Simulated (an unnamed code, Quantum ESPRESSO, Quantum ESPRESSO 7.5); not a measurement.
**Complex bands of TiO2, fluorite type, lattice constant set to 4.757 Å**

Wanted: the complex band structure of TiO2, fluorite type, lattice constant set to 4.757 Å, as for a tunnel barrier.

Method: plane-wave DFT, LDA, GBRV ultrasoft pseudopotentials (cross-check by the unnamed code with PAW datasets), in Quantum ESPRESSO 7.5.

The structure was built from a prototype and need not be the compound's stable phase.

## Step 1: Starting point

It takes space group Fm-3m (No. 225, cubic). The conventional cell has a = 4.757 Å, b = 4.757 Å, c = 4.757 Å, α = 90.00°, β = 90.00°, γ = 90.00°. Nearest to Ti lie 8 O at 2.06 Å. O has 4 Ti at 2.06 Å nearest. Farther neighbours and most contacts between anions are not listed.

Coordinates:

```cif
data_structure
_symmetry_space_group_name_H-M 'Fm-3m'
_symmetry_Int_Tables_number 225
_cell_length_a 4.7570
_cell_length_b 4.7570
_cell_length_c 4.7570
_cell_angle_alpha 90.000
_cell_angle_beta 90.000
_cell_angle_gamma 90.000
_cell_volume 107.65
loop_
_atom_site_label
_atom_site_type_symbol
_atom_site_symmetry_multiplicity
_atom_site_Wyckoff_symbol
_atom_site_fract_x
_atom_site_fract_y
_atom_site_fract_z
_atom_site_occupancy
Ti1 Ti 4 a 0.00000 0.00000 0.00000 1
O1 O 8 c 0.75000 0.75000 0.25000 1
```

## Step 2: SCF with pw.x

pwcond needs a cell whose third axis lies along the current and stands perpendicular to the other two.

The input, scf.in:

```
&control
  prefix = 'scf'
  outdir = './out'
  pseudo_dir = './pseudo'
  calculation = 'scf'
  tprnfor = .true.
/
&system
  ibrav = 0
  nat = 6
  ntyp = 2
  ecutwfc = 40
  ecutrho = 200
  occupations = 'fixed'
  nbnd = 28
/
&electrons
  conv_thr = 1e-09
  mixing_beta = 0.6
  electron_maxstep = 120
/
ATOMIC_SPECIES
  Ti  47.8670  ti_lda_v1.4.uspp.F.UPF
  O   15.9990  o_lda_v1.2.uspp.F.UPF
CELL_PARAMETERS angstrom
  3.36370695810441 0.00000000000000 0.00000000000000
  0.00000000000000 3.36370695810441 0.00000000000000
  0.00000000000000 0.00000000000000 4.75700000000000
ATOMIC_POSITIONS crystal
  Ti  0.000000000000 0.000000000000 0.000000000000
  O   0.500000000000 0.000000000000 0.250000000000
  O   0.000000000000 0.500000000000 0.250000000000
  Ti  0.500000000000 0.500000000000 0.500000000000
  O   0.500000000000 0.000000000000 0.750000000000
  O   0.000000000000 0.500000000000 0.750000000000
K_POINTS automatic
  8 8 6 0 0 0
```

Started as:

```console
> OMP_NUM_THREADS=1 mpirun -n 2 pw.x -nk 2 -in scf.in > scf.out
```

Log:

```text
Program PWSCF v.7.5 starts
[citation notice left out]

     Parallel version (MPI & OpenMP), running on       2 processor cores
     Number of MPI processes:                 2
     Threads/MPI process:                     1

     MPI processes distributed on     1 nodes
[...]
Current dimensions of program PWSCF are:
     Max number of different atomic species (ntypx) = 10
     Max number of k-points (npk) =  40000
     Max angular momentum in pseudopotentials (lmaxx) =  4
     Found identity + ( -0.5000 -0.5000 -0.5000) symmetry
     This is a supercell, fractional translations are disabled
     Message from routine setup:
     using ibrav=0 with symmetry is DISCOURAGED, use correct ibrav instead

     K-points division:     npool     =       2
     Subspace diagonalization in iterative solution of the eigenvalue problem:
     a serial algorithm will be used

     G-vector sticks info
     --------------------
     sticks:   dense  smooth     PW     G-vecs:    dense   smooth      PW
     Sum         641     509    161                17337    12401    2173

     Using Slab Decomposition

     bravais-lattice index     =            0
     lattice parameter (alat)  =       6.3565  a.u.
     unit-cell volume          =     363.2169 (a.u.)^3
     number of atoms/cell      =            6
     number of atomic types    =            2
     number of electrons       =        48.00
     number of Kohn-Sham states=           28
     kinetic-energy cutoff     =      40.0000  Ry
     charge density cutoff     =     200.0000  Ry
     scf convergence threshold =      1.0E-09
     mixing beta               =       0.6000
     number of iterations used =            8  plain     mixing
     Exchange-correlation= SLA  PZ   NOGX NOGC
                           (   1   1   0   0   0   0   0)

     celldm(1)=   6.356485  celldm(2)=   0.000000  celldm(3)=   0.000000
     celldm(4)=   0.000000  celldm(5)=   0.000000  celldm(6)=   0.000000

     crystal axes: (cart. coord. in units of alat)
               a(1) = (   1.000000   0.000000   0.000000 )
               a(2) = (   0.000000   1.000000   0.000000 )
               a(3) = (   0.000000   0.000000   1.414214 )

     reciprocal axes: (cart. coord. in units 2 pi/alat)
               b(1) = (  1.000000  0.000000  0.000000 )
               b(2) = (  0.000000  1.000000  0.000000 )
               b(3) = (  0.000000  0.000000  0.707107 )

     PseudoPot. # 1 for Ti read from file:
     ./pseudo/ti_lda_v1.4.uspp.F.UPF
     Pseudo is Ultrasoft + core correction, Zval = 12.0
     Generated by new atomic code, or converted to UPF format
     Using radial grid of  851 points,  6 beta functions with:
                l(1) =   0
                l(2) =   0
                l(3) =   1
                l(4) =   1
                l(5) =   2
                l(6) =   2
     Q(r) pseudized with  6 coefficients,  rinner =    1.000   1.000   1.000
                                                       1.000   1.000

     PseudoPot. # 2 for O  read from file:
     ./pseudo/o_lda_v1.2.uspp.F.UPF
     Pseudo is Ultrasoft + core correction, Zval =  6.0
     Generated by new atomic code, or converted to UPF format
     Using radial grid of  737 points,  5 beta functions with:
                l(1) =   0
                l(2) =   0
                l(3) =   1
                l(4) =   1
                l(5) =   2
     Q(r) pseudized with  8 coefficients,  rinner =    0.900   0.900   0.900
                                                       0.900   0.900

     atomic species   valence    mass     pseudopotential
     Ti               12.00    47.86700     Ti( 1.00)
     O                 6.00    15.99900     O ( 1.00)

     16 Sym. Ops., with inversion, found

   Cartesian axes

     site n.     atom                  positions (alat units)
         1        Ti     tau(   1) = (   0.0000000   0.0000000   0.0000000  )
         2        O      tau(   2) = (   0.5000000   0.0000000   0.3535534  )
         3        O      tau(   3) = (   0.0000000   0.5000000   0.3535534  )
         4        Ti     tau(   4) = (   0.5000000   0.5000000   0.7071068  )
         5        O      tau(   5) = (   0.5000000   0.0000000   1.0606602  )
         6        O      tau(   6) = (   0.0000000   0.5000000   1.0606602  )

     number of k points=    60
                       cart. coord. in units 2pi/alat
        k(    1) = (   0.0000000   0.0000000   0.0000000), wk =   0.0052083
        k(    2) = (   0.0000000   0.0000000   0.1178511), wk =   0.0104167
        k(    3) = (   0.0000000   0.0000000   0.2357023), wk =   0.0104167
        k(    4) = (   0.0000000   0.0000000  -0.3535534), wk =   0.0052083
        k(    5) = (   0.0000000   0.1250000   0.0000000), wk =   0.0208333
        k(    6) = (   0.0000000   0.1250000   0.1178511), wk =   0.0416667
        k(    7) = (   0.0000000   0.1250000   0.2357023), wk =   0.0416667
        k(    8) = (   0.0000000   0.1250000  -0.3535534), wk =   0.0208333
        k(    9) = (   0.0000000   0.2500000   0.0000000), wk =   0.0208333
        k(   10) = (   0.0000000   0.2500000   0.1178511), wk =   0.0416667
[...]
k(   60) = (  -0.5000000  -0.5000000  -0.3535534), wk =   0.0052083

     Dense  grid:    17337 G-vectors     FFT dimensions: (  30,  30,  45)

     Smooth grid:    12401 G-vectors     FFT dimensions: (  25,  25,  40)

     Estimated max dynamical RAM per process >      61.46 MB

     Estimated total dynamical RAM >     118.70 MB

     Check: negative core charge=   -0.000008

     Initial potential from superposition of free atoms

     starting charge      45.9999, renormalised to      48.0000

     negative rho (up, down):  3.153E-03 0.000E+00
     Starting wfcs are   36 randomized atomic wfcs

     total cpu time spent up to now is        1.5 secs

     per-process dynamical memory:    40.7 Mb

     Self-consistent Calculation

     iteration #  1     ecut=    40.00 Ry     beta= 0.60
     Davidson diagonalization with overlap
     ethr =  1.00E-02,  avg # of iterations =  2.1

     negative rho (up, down):  4.142E-03 0.000E+00

     total cpu time spent up to now is        2.8 secs

     total energy              =    -367.61817178 Ry
     estimated scf accuracy    <       1.37096560 Ry

     iteration #  2     ecut=    40.00 Ry     beta= 0.60
[...]
negative rho (up, down):  2.387E-03 0.000E+00

[...]
total energy              =    -365.40703537 Ry
     estimated scf accuracy    <      20.84310702 Ry

     iteration #  3     ecut=    40.00 Ry     beta= 0.60
[...]
negative rho (up, down):  2.805E-03 0.000E+00

[...]
total energy              =    -368.32119473 Ry
     estimated scf accuracy    <       0.00284370 Ry

     iteration #  7     ecut=    40.00 Ry     beta= 0.60
[...]
negative rho (up, down):  2.913E-03 0.000E+00

[...]
total energy              =    -368.31989552 Ry
     estimated scf accuracy    <       0.00295075 Ry

     iteration #  8     ecut=    40.00 Ry     beta= 0.60
[...]
negative rho (up, down):  2.876E-03 0.000E+00

[...]
total energy              =    -368.32631037 Ry
     estimated scf accuracy    <       0.00361217 Ry

     iteration #  9     ecut=    40.00 Ry     beta= 0.60
[...]
negative rho (up, down):  2.873E-03 0.000E+00

[...]
total energy              =    -368.32654752 Ry
     estimated scf accuracy    <       0.00164313 Ry

     iteration # 10     ecut=    40.00 Ry     beta= 0.60
[...]
negative rho (up, down):  2.871E-03 0.000E+00

[...]
total energy              =    -368.32659132 Ry
     estimated scf accuracy    <       0.00235345 Ry

     iteration # 11     ecut=    40.00 Ry     beta= 0.60
[...]
negative rho (up, down):  2.876E-03 0.000E+00

[...]
total energy              =    -368.32704350 Ry
     estimated scf accuracy    <       0.00005809 Ry

     iteration # 12     ecut=    40.00 Ry     beta= 0.60
[...]
negative rho (up, down):  2.877E-03 0.000E+00

[...]
total energy              =    -368.33046829 Ry
     estimated scf accuracy    <       0.00002520 Ry

     iteration # 13     ecut=    40.00 Ry     beta= 0.60
[...]
negative rho (up, down):  2.876E-03 0.000E+00

[...]
total energy              =    -368.33046948 Ry
     estimated scf accuracy    <       0.00001959 Ry

     iteration # 14     ecut=    40.00 Ry     beta= 0.60
[...]
negative rho (up, down):  2.879E-03 0.000E+00

[...]
total energy              =    -368.33203800 Ry
     estimated scf accuracy    <       0.00009964 Ry

[...]
iteration # 24     ecut=    40.00 Ry     beta= 0.60
[...]
negative rho (up, down):  2.899E-03 0.000E+00

[...]
total energy              =    -368.33357942 Ry
     estimated scf accuracy    <       0.00000087 Ry

     iteration # 25     ecut=    40.00 Ry     beta= 0.60
[...]
negative rho (up, down):  2.899E-03 0.000E+00

[...]
total energy              =    -368.33357951 Ry
     estimated scf accuracy    <       0.00000058 Ry

     iteration # 26     ecut=    40.00 Ry     beta= 0.60
[...]
negative rho (up, down):  2.899E-03 0.000E+00

[...]
total energy              =    -368.33357952 Ry
     estimated scf accuracy    <       0.00000022 Ry

     iteration # 27     ecut=    40.00 Ry     beta= 0.60
[...]
negative rho (up, down):  2.899E-03 0.000E+00

[...]
total energy              =    -368.33357952 Ry
     estimated scf accuracy    <       0.00000008 Ry

     iteration # 28     ecut=    40.00 Ry     beta= 0.60
[...]
negative rho (up, down):  2.899E-03 0.000E+00

[...]
total energy              =    -368.33357952 Ry
     estimated scf accuracy    <       0.00000003 Ry

     iteration # 29     ecut=    40.00 Ry     beta= 0.60
[...]
negative rho (up, down):  2.899E-03 0.000E+00

[...]
total energy              =    -368.33357952 Ry
     estimated scf accuracy    <       0.00000002 Ry

     iteration # 30     ecut=    40.00 Ry     beta= 0.60
[...]
negative rho (up, down):  2.899E-03 0.000E+00

[...]
total energy              =    -368.33357952 Ry
     estimated scf accuracy    <          4.5E-09 Ry

     iteration # 31     ecut=    40.00 Ry     beta= 0.60
[...]
negative rho (up, down):  2.899E-03 0.000E+00

[...]
End of self-consistent calculation

          k = 0.0000 0.0000 0.0000 (  1523 PWs)   bands (ev):

   -44.7602 -44.7216 -21.4853 -21.2625 -21.2625 -21.1717 -21.1717 -21.1717
    -7.3342  -5.1431  -4.8993  -3.1872   4.7996   6.0464   6.0464   6.0464
     7.5231   7.5231  10.1244  10.1244  11.3959  11.3959  11.3959  12.2987
    13.3431  13.3431  14.0915  14.1063

          k = 0.0000 0.0000 0.1179 (  1542 PWs)   bands (ev):

   -44.7576 -44.7242 -21.4656 -21.2564 -21.2564 -21.1941 -21.1778 -21.1778
    -7.2115  -5.3264  -4.8093  -3.3384   5.1524   6.1032   6.1032   6.3919
     7.3367   7.3367  10.3456  10.3456  10.6066  11.4004  11.4004  11.6009
    13.3906  13.6986  14.0512  14.1438

          k = 0.0000 0.0000 0.2357 (  1562 PWs)   bands (ev):

   -44.7505 -44.7313 -21.4109 -21.2543 -21.2398 -21.2398 -21.1945 -21.1945
    -6.8642  -5.7892  -4.5503  -3.7141   6.1202   6.2762   6.2762   6.9478
     6.9478   7.3356   9.0972  10.1914  10.7978  10.7978  11.3651  11.3651
    13.5229  13.9037  14.1047  14.2483

          k = 0.0000 0.0000-0.3536 (  1538 PWs)   bands (ev):

   -44.7409 -44.7409 -21.3340 -21.3339 -21.2172 -21.2172 -21.2172 -21.2172
    -6.3543  -6.3543  -4.1600  -4.1600   6.5654   6.5654   6.5654   6.5654
     7.5077   7.5077   8.6762   8.6762  11.1807  11.1807  11.1807  11.1807
    13.7095  13.7095  14.2758  14.2758

          k = 0.0000 0.1250 0.0000 (  1539 PWs)   bands (ev):

   -44.7573 -44.7217 -21.4688 -21.2840 -21.2578 -21.2010 -21.1789 -21.1739
    -7.1973  -5.1261  -4.9254  -3.3563   4.9581   6.1050   6.1692   6.3740
     7.4099   7.5767   9.9213  10.1760  10.9224  10.9483  11.4027  12.2104
    13.4850  13.6928  14.1467  14.1668

          k = 0.0000 0.1250 0.1179 (  1556 PWs)   bands (ev):

   -44.7549 -44.7240 -21.4538 -21.2751 -21.2522 -21.2281 -21.1795 -21.1779
    -7.0814  -5.3005  -4.8393  -3.4918   5.2941   6.2175   6.2409   6.6081
     7.2903   7.3843  10.1530  10.3235  10.6629  10.9642  10.9717  11.5586
    13.6908  13.8045  14.0703  14.2184

[...]
highest occupied, lowest unoccupied level (ev):    12.2987   13.3431

!    total energy              =    -368.33357952 Ry
     estimated scf accuracy    <          3.8E-10 Ry

     The total energy is the sum of the following terms:
     one-electron contribution =     -84.92411028 Ry
     hartree contribution      =      70.39879317 Ry
     xc contribution           =     -64.63554654 Ry
     ewald contribution        =    -289.17271587 Ry

     convergence has been achieved in  31 iterations

     negative rho (up, down):  2.899E-03 0.000E+00

     Forces acting on atoms (cartesian axes, Ry/au):

     atom    1 type  1   force =     0.00000000    0.00000000    0.00000000
     atom    2 type  2   force =     0.00000000    0.00000000   -0.00000452
     atom    3 type  2   force =     0.00000000    0.00000000   -0.00000452
     atom    4 type  1   force =     0.00000000    0.00000000    0.00000000
     atom    5 type  2   force =     0.00000000    0.00000000    0.00000452
     atom    6 type  2   force =     0.00000000    0.00000000    0.00000452

     Total force =     0.000009     Total SCF correction =     0.000010
     SCF correction compared to forces is large: reduce conv_thr to get better values

[...]
=------------------------------------------------------------------------------=
   JOB DONE.
=------------------------------------------------------------------------------=
```

Wall time 42 s (2 MPI ranks of Intel Xeon Platinum 8488C (Sapphire Rapids), shared host); peak memory 0.22 GiB; 84 s of CPU time.

Read from the output:

- free energy: -5011.4336 eV
- valence top, on the run's zero: 12.30 eV
- conduction bottom, on the run's zero: 13.34 eV
- gap by band count: 1.044 eV

The program's own clock; routines nest. Time by routine:

```tsv
routine	wall time (s)	calls
PWSCF	41.32	1
electrons	39.58	1
c_bands	32.97	31
cegterg	28.84	930
h_psi	18.75	3345
vloc_psi	13.61	3345
fftw	13.49	151072
sum_band	5.68	31
calbec	3.76	4395
h_psi:calbec	2.71	3345
add_vuspsi	2.21	3345
s_psi	2.16	3345
cdiaghg	2.11	3315
init_run	1.37	1
```

The run needed 31 iterations to bring the estimated error under 1e-09 Ry.

(Part 1 of 4 ends here.)

[Logs are printed without paths, hosts, clocks, repeated set-up lines and the standing remarks that a program may print on its own settings, such as how far it seeks lower states.]

[Hosts, paths, dates, database ids (printed as entryN), source tags and the programs' standing remarks are cut or masked in the printed files.]

[Maps of the electrostatic potential energy from the unnamed code leave out the sawtooth potential of an applied field or a dipole correction, so their vacuum need not be flat; planar profiles and work functions include it.]
